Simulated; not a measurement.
**Electroresistance of Ru/BeO/Pt**

Wanted: the change of resistance of Ru/BeO/Pt with the barrier's polarity. The lower electrode is Ru hcp(0001), the upper one Pt fcc(111); the barrier is BeO wurtzite(0001) (whole bilayers). In the first transport cell, after relaxation, the nearest pair of electrode and barrier is Ru–O at 2.14 Å, along the normal, at the lower face and Pt–Be at 2.40 Å, along the normal, at the upper one. All share a net of side 2.71 Å, which strains the lower electrode by -0.4 %, the upper one by -3.5 % and the barrier by +0.0 %, against typed lattice constants near PBE's. The first steps treat the bulk electrodes alone.

Calculated with an electronic-structure code; PBE DFT, plane waves, PAW files, in the first sound run; inputs show where later runs differ.

Most raw output is cut from this account.

### Step 1. Starting point

It takes space group P6_3/mmc (No. 194, hexagonal). Conventional cell: a = 2.710 Å, b = 2.710 Å, c = 4.301 Å, α = 90.00°, β = 90.00°, γ = 120.00°. Ru has 12 Ru at 2.66 to 2.71 Å nearest.

Coordinates:

```cif
data_structure
_symmetry_space_group_name_H-M 'P 1'
_symmetry_Int_Tables_number 1
_cell_length_a 2.7100
_cell_length_b 2.7100
_cell_length_c 4.3010
_cell_angle_alpha 90.000
_cell_angle_beta 90.000
_cell_angle_gamma 120.000
_cell_volume 27.36
loop_
_atom_site_label
_atom_site_type_symbol
_atom_site_fract_x
_atom_site_fract_y
_atom_site_fract_z
_atom_site_occupancy
Ru1 Ru 0.00000 0.00000 0.00000 1
Ru2 Ru 0.33333 0.66667 0.50000 1
```

### Step 2. The strained electrode, 2 atoms, electrode Ru hcp(0001)

The electrode is held to the junction's net and relaxed along the normal; its spacing is used for the ideal lead layers.

input.yaml reads:

```yaml
crystal:
  lattice:
    - [2.71, 0.0, 0.0]
    - [-1.355, 2.3469288443, 0.0]
    - [0.0, 0.0, 4.3010404412]
  atoms:
    - { symbol: Ru, position: [0.0, 0.0, 0.0] }
    - { symbol: Ru, position: [0.3333333333, 0.6666666667, 0.5] }
kpoints:
  mp_grid: { grid: [18, 18, 7] }
scf:
  occupations: { method: fermi_dirac, width: 0.1 }
  max_iter: 150
hamiltonian:
  xc: pbe
relax:
  f_tol: 0.01
  max_steps: 40
  cell: { fix: [a, b, angles] }
```

Command:

```sh
$ dft run input.yaml --threads 4 --pin off --max-ram 12288MiB --backend cpu --events-out ev --progress --plain --runs-dir out
```

The job ended after 4.1 s (4 threads of Arm Neoverse V2, shared host; peak memory 0.36 GiB; 13 s of CPU time).

Relaxation path:

```tsv
step	energy less that of the first step (eV)	largest force component (eV/Å)	pressure (GPa)	volume (Å³)
1	0.0000	0.0000	2.20	27.36
2	0.0000	0.0000	1.46	27.42
3	-0.0001	0.0000	1.78	27.39
4*	-0.0001	0.0000	1.78	27.39
```

Relaxation steps marked * repeat the geometry before them on a plane-wave basis chosen anew for their cell, so energy and pressure can jump there.

Forces are held to the 24 operations that the run works with; a distortion that breaks them can't arise in this run.

```tsv
conventional cell, symmetrised	before	after	change
a (Å)	2.710	2.710	+0.0 %
b (Å)	2.710	2.710	+0.0 %
c (Å)	4.301	4.306	+0.1 %
volume (Å³/atom)	13.68	13.69	+0.1 %
```

Final coordinates:

```
Ru
1.0
     2.71000    0.00000    0.00000
    -1.35500    2.34693    0.00000
     0.00000    0.00000    4.30648
Ru
2
Cartesian
  0.0000 0.0000 0.0000
  0.0000 1.5646 2.1532
```

Numbers from this step:

```yaml
free_energy: -11757.4015 eV
fermi_energy: 23.29 eV
pressure: 1.780 GPa
```

### Step 3. The strained electrode, 3 atoms, electrode Pt fcc(111)

System of this step: Pt. The structure is trigonal, space group R-3m (No. 166). Conventional cell: a = 2.710 Å, b = 2.710 Å, c = 7.043 Å, α = 90.00°, β = 90.00°, γ = 120.00°. Nearest to Pt lie 12 Pt at 2.71 to 2.82 Å.

input.yaml, the sections that differ from step 2:

```yaml
crystal:
  lattice:
    - [2.71, 0.0, 0.0]
    - [-1.355, 2.3469288443, 0.0]
    - [0.0, 0.0, 7.0429288582]
  atoms:
    - { symbol: Pt, position: [0.0, 0.0, 0.0] }
    - { symbol: Pt, position: [0.3333333333, 0.6666666667, 0.3333333333] }
    - { symbol: Pt, position: [0.6666666667, 0.3333333333, 0.6666666667] }
kpoints:
  mp_grid: { grid: [18, 18, 4] }
# scf, hamiltonian, relax: as in step 2
```

Elapsed: 8.2 s, on 4 threads; peak memory 0.44 GiB.

Step by step:

```tsv
step	energy less that of the first step (eV)	largest force component (eV/Å)	pressure (GPa)	volume (Å³)
1	0.0000	0.0000	14.53	44.79
2	-0.0058	0.0000	5.73	46.42
3	-0.0177	0.0000	9.05	45.75
4	-0.0179	0.0000	9.48	45.67
5*	-0.0183	0.0000	9.47	45.67
```

Relaxation steps marked * repeat the geometry before them on a plane-wave basis chosen anew for their cell, so energy and pressure can jump there.

The run keeps the 36 symmetry operations that it works with, so distortions that break them were not tested.

```tsv
conventional cell, symmetrised	before	after	change
a (Å)	2.710	2.710	+0.0 %
b (Å)	2.710	2.710	+0.0 %
c (Å)	7.043	7.180	+1.9 %
volume (Å³/atom)	14.93	15.22	+1.9 %
```

The relaxed structure:

```cif
data_structure
_symmetry_space_group_name_H-M 'P 1'
_symmetry_Int_Tables_number 1
_cell_length_a 2.7100
_cell_length_b 2.7100
_cell_length_c 7.1801
_cell_angle_alpha 90.000
_cell_angle_beta 90.000
_cell_angle_gamma 120.000
_cell_volume 45.67
loop_
_atom_site_label
_atom_site_type_symbol
_atom_site_fract_x
_atom_site_fract_y
_atom_site_fract_z
_atom_site_occupancy
Pt1 Pt 0.00000 0.00000 0.00000 1
Pt2 Pt 0.33333 0.66667 0.33333 1
Pt3 Pt 0.66667 0.33333 0.66667 1
```

Numbers from this step:

```yaml
free_energy: -37569.0032 eV
fermi_energy: 23.10 eV
pressure: 9.469 GPa
```

The cell grew by 1.9 % in volume.

### Step 4. Relaxing the interfaces, polarity O face on the lower electrode

System of this step: Ru/BeO/Pt. The cell holds 16 atoms: 4 Ru, 4 O, 4 Be and 4 Pt. Its edges and angles: a = 2.710 Å, b = 2.710 Å, c = 41.176 Å, α = 90.0°, β = 90.0°, γ = 120.0°. Vacuum lies along c.

The starting distances are typed guesses, too rough for a quantity that is exponential in distance. A short slab in vacuum serves: only the barrier and the layers next to it are taken over, and later cells can add or drop layers in the barrier's middle. The dipole correction removes the field that unlike faces would set up across the vacuum.

input.yaml reads:

```yaml
crystal:
  lattice:
    - [2.71, 0.0, 0.0]
    - [-1.355, 2.3469288443, 0.0]
    - [0.0, 0.0, 41.17568952]
  atoms:
    - { symbol: Ru, position: [0.0, 0.0, 0.1942893997] }
    - { symbol: Ru, position: [0.33333333, 0.66666667, 0.2465173101] }
    - { symbol: Ru, position: [0.0, 0.0, 0.2987452204] }
    - { symbol: Ru, position: [0.33333333, 0.66666667, 0.3509731308] }
    - { symbol: O, position: [0.33333333, 0.66666667, 0.4036741304] }
    - { symbol: Be, position: [0.66666667, 0.33333333, 0.4168178083] }
    - { symbol: O, position: [0.66666667, 0.33333333, 0.4571037154] }
    - { symbol: Be, position: [0.33333333, 0.66666667, 0.4702473932] }
    - { symbol: O, position: [0.33333333, 0.66666667, 0.5105333003] }
    - { symbol: Be, position: [0.66666667, 0.33333333, 0.5236769782] }
    - { symbol: O, position: [0.66666667, 0.33333333, 0.5639628852] }
    - { symbol: Be, position: [0.33333333, 0.66666667, 0.5771065631] }
    - { symbol: Pt, position: [0.33333333, 0.66666667, 0.6346647978] }
    - { symbol: Pt, position: [0.66666667, 0.33333333, 0.6916800653] }
    - { symbol: Pt, position: [0.0, 0.0, 0.7486953328] }
    - { symbol: Pt, position: [0.33333333, 0.66666667, 0.8057106003] }
kpoints:
  mp_grid: { grid: [12, 12, 1] }
scf:
  occupations: { method: fermi_dirac, width: 0.1 }
  max_iter: 150
hamiltonian:
  xc: pbe
efield:
  axis: 3
  dipole_correction: true
relax:
  f_tol: 0.04
  max_steps: 90
output:
  forces: true
```

The job ended after 59 s (4 threads; peak memory 1.1 GiB; 3.9 min of CPU time).

This run has no spin polarisation, although Ru can carry a moment.

The steps of the relaxation:

```tsv
step	energy less that of the first step (eV)	largest force component (eV/Å)
1	0.0000	0.7650
2	-0.1024	0.5723
3	-0.1272	0.1896
4	-0.1302	0.1117
5	-0.1305	0.0796
6	-0.1308	0.0161
7	-0.1308	0.0157
```

The run keeps the 6 symmetry operations that it works with, so distortions that break them were not tested.

The atoms that moved most (Å):

```tsv
atom	dx	dy	dz	length
Pt16	0.000	0.000	0.160	0.160
Ru1	0.000	0.000	0.128	0.128
Pt15	0.000	0.000	0.113	0.113
Be6	0.000	0.000	-0.096	0.096
Be8	0.000	0.000	-0.082	0.082
Be10	0.000	0.000	-0.078	0.078
Ru3	0.000	0.000	0.077	0.077
Be12	0.000	0.000	-0.071	0.071
```

This step gave:

```yaml
free_energy: -76256.7164 eV
fermi_energy: 10.21 eV
work_function_upper_face: 5.762 eV
work_function_lower_face: 4.962 eV
dipole_moment: -0.02813 e·Å
dipole_field: -0.01944 V/Å
```

The largest force component on a free atom ends at 0.016 eV/Å. The work functions of the outer faces are 4.96 and 5.76 eV.

### Step 5. The open system: T(E), polarity O face on the lower electrode, gap between the electrodes 11.65 Å

This step: PBE DFT, plane waves, PAW files; ballistic transmission by layer matching between semi-infinite leads.

System of this step: Ru/BeO/Pt. The cell holds 27 atoms: 11 Ru, 4 O, 4 Be and 8 Pt. Its edges and angles: a = 2.710 Å, b = 2.710 Å, c = 63.911 Å, α = 90.0°, β = 90.0°, γ = 120.0°. Regions: left electrode, 11 atoms (11 Ru); barrier, 8 atoms (4 O and 4 Be); right electrode, 8 atoms (8 Pt). Vacuum lies along c.

The relaxed core is set between ideal electrode layers (this cell holds 8 atomic planes between the electrodes; where that differs from the relaxed slab, whole periods were copied in or cut out without a new relaxation), which the solver continues as semi-infinite leads. A wide energy window on a coarse mesh (18×18) shows where the Fermi level lies against the barrier's bands; the projected density of states shows how far the metals' states reach in.

input.yaml reads:

```yaml
crystal:
  lattice:
    - [2.71, 0.0, 0.0]
    - [-1.355, 2.3469288443, 0.0]
    - [0.0, 0.0, 63.911234409]
  atoms:
    - { symbol: Ru, position: [0.33333333, 0.66666667, 0.1095269097] }
    - { symbol: Ru, position: [0.0, 0.0, 0.1432179767] }
    - { symbol: Ru, position: [0.33333333, 0.66666667, 0.1769090436] }
    - { symbol: Ru, position: [0.0, 0.0, 0.2106001106] }
    - { symbol: Ru, position: [0.33333333, 0.66666667, 0.2442911775] }
    - { symbol: Ru, position: [0.0, 0.0, 0.2779822445] }
    - { symbol: Ru, position: [0.33333333, 0.66666667, 0.3116733114] }
    - { symbol: Ru, position: [0.0, 0.0, 0.3453643784] }
[... 15 atom lines left out ...]
    - { symbol: Pt, position: [0.66666667, 0.33333333, 0.7781285308] }
    - { symbol: Pt, position: [0.0, 0.0, 0.8155767173] }
    - { symbol: Pt, position: [0.33333333, 0.66666667, 0.8530249038] }
    - { symbol: Pt, position: [0.66666667, 0.33333333, 0.8904730903] }
kpoints:
  mp_grid: { grid: [12, 12, 1] }
scf:
  occupations: { method: fermi_dirac, width: 0.1 }
  max_iter: 150
hamiltonian:
  xc: pbe
output:
  transmission:
    kmesh: [18, 18]
    e_range: [-3, 3]
    de: 0.1
    leads: [[4, 6], [23, 24]]
  dos: { projected: true, e_range: [-6, 5], de: 0.05 }
  write_potential: true
  write_density: true
  volumetric_format: npy
  elf: true
```

Wall time 2.4 min (4 threads); peak memory 3 GiB.

This step gave:

```
free energy                                         : -167499.6489 eV
Fermi energy                                        : 15.69 eV
level to which the leads are filled                 : 0 eV from the Fermi level
transmission at the Fermi level (a spin, zone mean) : 2.93e-5
channels of the lower lead                          : 1.414
channels of the upper lead                          : 1.315
potential step in the lower lead                    : 49 meV
potential step in the upper lead                    : 9.3 meV
```

One spin. Transmission, zone mean against energy, zero at the Fermi level:

```tsv
energy (eV)	transmission, zone mean
-3.00	0.00487
-2.80	0.0141
-2.70	0.00862
-2.60	0.0103
-2.40	0.00600
-2.10	0.00983
-1.90	0.00127
-1.80	0.00985
-1.60	6.8e-4
-1.30	5.9e-4
-1.00	1.3e-4
-0.70	8.3e-5
-0.40	8.2e-5
-0.10	3.7e-5
0.00	2.9e-5
0.10	1.7e-5
0.40	2.0e-5
0.70	4.4e-5
1.00	4.5e-5
1.30	8.5e-5
1.60	8.0e-5
1.90	1.9e-5
2.10	2.3e-5
2.40	3.5e-5
2.70	3.1e-5
3.00	4.2e-5
```

One spin. The open channels, zone mean by energy, zero at the Fermi level:

```tsv
energy (eV)	lower lead	upper lead
-3.00	1.53	1.38
-2.70	1.70	1.60
-2.40	1.53	1.70
-2.10	1.49	1.79
-1.90	1.49	1.70
-1.60	1.73	1.60
-1.30	1.66	1.65
-1.00	1.47	1.68
-0.70	1.58	1.59
-0.40	1.45	1.74
-0.10	1.38	1.40
0.00	1.41	1.31
0.10	1.43	0.981
0.40	1.40	0.759
0.70	1.54	0.565
1.00	1.91	0.620
1.30	1.94	0.731
1.60	1.61	0.676
1.90	0.556	0.704
2.10	0.574	0.704
2.40	0.648	0.833
2.70	0.759	0.759
3.00	0.759	0.778
```

Transmission over k1 and k2. At 0.0000 eV from the Fermi level.

Values in units of 1e-4, 12 rows by 16 columns, each cell a mean:
```
0.7 0.9 0.6 0.0 0.0 0.0 0.0 0.5 1.0 0.6 0.1 0.0 0.0 0.0 0.0 0.1
0.2 0.3 0.3 0.0 0.0 0.0 0.0 0.1 0.3 0.3 0.1 0.0 0.0 0.0 0.0 0.0
0.0 0.0 0.0 0.2 0.2 0.1 0.1 0.1 0.2 0.1 0.0 0.0 0.0 0.0 0.0 0.0
0.0 0.0 0.0 0.1 0.1 0.1 0.1 0.2 0.1 0.1 0.1 0.0 0.0 0.0 0.0 0.0
0.4 0.2 0.0 0.1 0.1 0.2 0.4 2.0 2.1 0.2 0.1 0.1 0.0 0.1 0.4 0.4
1.2 0.9 0.4 0.2 0.2 0.1 0.4 5.4 2.3 3.3 0.3 0.1 0.2 0.1 0.7 1.0
0.6 0.6 0.4 0.1 0.1 0.1 0.1 0.3 4.2 3.3 0.3 0.1 0.1 0.1 0.1 0.5
0.1 0.1 0.1 0.0 0.0 0.0 0.1 0.1 0.2 0.3 0.3 0.1 0.1 0.1 0.0 0.0
0.0 0.0 0.0 0.0 0.0 0.0 0.0 0.1 0.1 0.1 0.1 0.1 0.2 0.1 0.0 0.0
0.0 0.0 0.0 0.0 0.0 0.0 0.0 0.1 0.1 0.1 0.1 0.1 0.1 0.1 0.1 0.0
0.4 0.0 0.0 0.0 0.0 0.0 0.2 0.7 0.9 0.2 0.0 0.0 0.0 0.1 0.7 0.9
1.1 0.5 0.2 0.0 0.0 0.0 0.2 0.7 1.2 0.6 0.2 0.0 0.0 0.0 0.4 0.8
```
Columns: k1 (b1) from -0.5 to 0.444; rows upwards: k2 (b2) from -0.5 to 0.444.

Open channels of the lower lead over k1 and k2. At 0.0000 eV from the Fermi level.

Values, 12 rows by 16 columns, each cell a mean:
```
2.41 3.00 2.33 0.56 0.00 0.00 0.52 2.15 3.00 2.56 1.00 1.00 1.00 1.00 1.00 1.00
1.07 1.67 1.44 0.85 0.67 0.67 0.67 0.96 1.67 1.52 1.00 1.00 1.00 1.00 1.00 1.00
0.89 0.00 0.33 1.44 2.00 2.00 2.00 2.00 1.93 1.11 0.22 0.30 0.85 1.00 1.00 1.00
0.89 0.00 0.33 1.44 2.00 2.00 2.00 2.00 2.00 1.93 1.33 0.37 0.19 0.78 1.00 1.00
1.67 1.37 0.56 1.44 2.00 2.00 2.00 2.30 2.30 2.00 2.00 1.70 0.78 0.78 1.52 1.67
3.00 2.85 1.89 1.44 2.00 2.00 2.00 2.89 2.96 2.52 2.00 2.00 1.81 1.22 2.56 3.00
2.33 2.33 1.89 0.85 1.22 1.89 2.00 2.00 2.67 2.52 2.00 2.00 2.00 1.33 0.74 2.15
1.00 1.00 1.00 0.56 0.19 1.00 1.85 2.00 2.00 2.00 2.00 2.00 2.00 1.33 0.22 0.30
1.00 1.00 1.00 1.00 0.63 0.11 0.52 1.56 2.00 2.00 2.00 2.00 2.00 1.33 0.22 0.00
1.00 1.00 1.00 1.00 1.00 0.78 0.67 0.96 1.33 1.33 1.33 1.33 1.33 1.11 0.74 0.67
1.59 1.00 1.00 1.00 1.00 1.00 1.00 2.78 2.85 1.37 0.22 0.00 0.00 0.67 2.56 3.00
2.93 2.04 1.00 1.00 1.00 1.00 1.00 2.78 3.00 2.56 0.89 0.67 0.67 0.89 1.52 2.85
```
Columns: k1 (b1) from -0.5 to 0.444; rows upwards: k2 (b2) from -0.5 to 0.444.

Open channels of the upper lead over k1 and k2. At 0.0000 eV from the Fermi level.

Ten even steps from '_' (0.00) to '@' (3.00):
```
******----@@----******----**--**----
--**@@**--------**@@**----**----**--
----****----------****----**--__--**
**------------------------**--------
**@@----------------------@@********
------------------------------------
------------------------------------
******------------------------******
****@@**----------__----------**@@**
********------------------------****
------------------------------------
------------------------------------
**********@@----------------------@@
**--------**------------------------
--**--__--**----****----------****--
----**----**----**@@**--------**@@**
**----**--**----******----@@----****
****----****----******----****----**
```
Columns: k1 (b1) from -0.5 to 0.444; rows upwards: k2 (b2) from -0.5 to 0.444.

Projected DOS an atom over height of the atomic layer and energy from the Fermi level. Layers: Ru Ru Ru Ru Ru Ru Ru Ru Ru Ru Ru O Be O Be O Be O Be Pt Pt Pt Pt Pt Pt Pt Pt; projections on atoms miss part of the total, and the computed bands can run out at the top of the range; a column is the mean of 2 neighbouring layers, the last of those left over.

Ten even steps from '_' (0.00 states/eV) to '@' (2.17 states/eV), each cell a mean:
```
____________________________
____________________________
____________________________
......______________________
..........__________________
..........__________......__
--========--______________..
##%%%%%%%%--______________..
**++++++++--______........::
++--------::______..====++==
++----==--::______--######@@
++======--::______--++++++##
++++++++++--______==**++++%%
@@######**++______==****++%%
##########==______==**++**##
**########--______--++++++##
========++::......++**##**@@
**********++--::::--######**
++++++**========----####%%**
**====++++++::----::++**++==
++####**##++::::--::++++++--
--**++++**==....::::**++**++
```
Columns: height of the atomic layer (Å) from 8.08 to 56.9 (not evenly spaced); rows upwards: energy from the Fermi level (eV) from -6 to 5.

Valence density in the ca plane at fractional y = 0.667, with atoms of Ru and O and Be and Pt within 0.2 Å of it. It is the smooth field of the valence electrons, not physical close to the nuclei.

Ten steps, logarithmic in the rise over the least value, from '0' (0 e/Å³) to '9' (10 e/Å³), each cell a mean:
```
11013442000111012442100123321135664224665321
11013442000111012443100123321135664224665321
42112332112442102332101246642224553223454322
64101221135764201221112478874223332112333224
85200100247886200100113589985212221001222225
85200100247886200100113589985212221001222225
74201221135775200221112478874222332112333224
42102332113443101332101356642224543223454323
```
Columns run along c (16.0 Å, from fractional 0.48 to 0.73 of the cell), rows up along a (2.7 Å). Atoms in or near the plane, at fractional coordinates: Be at (0.52, 0.33), O at (0.55, 0.33), Be at (0.59, 0.33), Pt at (0.63, 0.33).

ELF in the ca plane at fractional y = 0.667, with atoms of Ru and O and Be and Pt within 0.2 Å of it. It is the smooth field of the valence electrons, not physical close to the nuclei.

Values, 5 rows by 16 columns, each cell a mean:
```
0.15 0.46 0.62 0.09 0.20 0.23 0.69 0.26 0.22 0.28 0.22 0.39 0.33 0.29 0.42 0.23
0.43 0.34 0.53 0.27 0.59 0.21 0.59 0.26 0.30 0.38 0.24 0.33 0.29 0.26 0.34 0.24
0.65 0.12 0.13 0.61 0.72 0.25 0.19 0.23 0.49 0.64 0.31 0.25 0.22 0.19 0.26 0.27
0.63 0.08 0.04 0.67 0.64 0.26 0.07 0.23 0.52 0.66 0.32 0.25 0.20 0.18 0.26 0.28
0.56 0.26 0.42 0.39 0.74 0.21 0.49 0.24 0.36 0.47 0.26 0.28 0.26 0.24 0.30 0.25
```
Columns run along c (16.0 Å, from fractional 0.48 to 0.73 of the cell), rows up along a (2.7 Å). Atoms in or near the plane, at fractional coordinates: Be at (0.52, 0.33), O at (0.55, 0.33), Be at (0.59, 0.33), Pt at (0.63, 0.33).

Electrostatic potential energy in the ca plane at fractional y = 0.667, with atoms of Ru and O and Be and Pt within 0.2 Å of it. With pseudopotentials it is smooth inside the atoms' cores, unlike the true potential.

Ten even steps from '0' (-70 eV) to '9' (17 eV), each cell a mean:
```
99999999866799999999999999999999999999999999
99999999866799999999999999999999999999999999
99876899987899877899999999999999999999999999
99621489999998512589867999997789867999997789
98300069999997100279644799985468644799985468
98300069999997100279634799975468644799985468
99621379999998411589866999987689866899997679
99876799987899866899999999999999999999999999
```
Columns run along c (16.0 Å, from fractional 0.36 to 0.61 of the cell; values clipped at the 3rd and 97th percentile), rows up along a (2.7 Å). Atoms in or near the plane, at fractional coordinates: Ru at (0.38, 0.33), Ru at (0.44, 0.33), O at (0.48, 0.33), Be at (0.52, 0.33), O at (0.55, 0.33), Be at (0.59, 0.33).

At the Fermi level the transmission is 2.9e-5, as a zone mean for one spin on this coarse mesh. At the Fermi level the layers of this cell's barrier hold from 1.5e-4 to 0.043 states an eV and atom. In the worse lead the potential repeats within 49 meV, which the program flags as too much for a lead, so G carries that doubt.

[end of part 1 of 3]

[Logs are printed without paths, hosts, clocks, repeated set-up lines and the standing remarks that a program may print on its own settings, such as how far it seeks lower states.]

[Hosts, paths, dates, database ids (printed as entryN), source tags and the programs' standing remarks are cut or masked in the printed files.]
